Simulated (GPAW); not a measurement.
# Polarising 1T-GeSe2 monolayer with a field along the normal

The dipole of the cell at several fields, atoms fixed. What does the strongest field give, and what length does the slope stand for?

How it was computed: GPAW 26.7.0, plane waves (400 eV), PAW setups, PBE, 12×12 mesh, a dipole layer in the vacuum; geometry relaxed without an applied field with GPAW. The cell's area is 11.38 Å², and e/ε0 = 180.95 V Å.

What came out, but for one run:

| field (V/Å) | dipole (e Å) |
| --- | --- |
| −0.2 | −0.0663 |
| −0.1 | −0.0331 |
| −0.05 | −0.0166 |
| 0.05 | 0.0166 |
| 0.1 | 0.0331 |
| 0.2 | 0.0663 |
| 0.3 | ? |

To predict: What is the dipole at 0.3 V/Å?

**Working.** A line through the 6 points has the slope α = 0.331 e Å per V/Å and the intercept p₀ = 0.0000 e Å (r.m.s. residual 3.1e−05). At 0.3 V/Å it gives p = 0.0000 + 0.331 × 0.3 = 0.0994 e Å; the run gives 0.0995 e Å, so the response stays linear to 0.0 % of the induced part. Dividing by ε0 and the area: α/(ε0 A) = 0.331 × 180.95 / 11.38 = 5.27 Å, against 3.03 Å between the outer nuclei.

**Limits.** This is the electronic response alone; ions that move would add to it in polar layers. No run was spin-polarised, so magnetic states weren't tested.

Measured cost of this study's runs, whether or not they are used above (GPAW, PBE, GeSe2, 3 atoms, k-mesh 12×12), all on 1 thread of Intel Xeon Platinum 8488C (Sapphire Rapids), shared host:

| run | cutoff | runs | wall time |
| --- | --- | --- | --- |
| relaxation | 600 eV | 1 | 3.9 min |
| whole script | 400 eV | 8 | 18 to 75 s each |
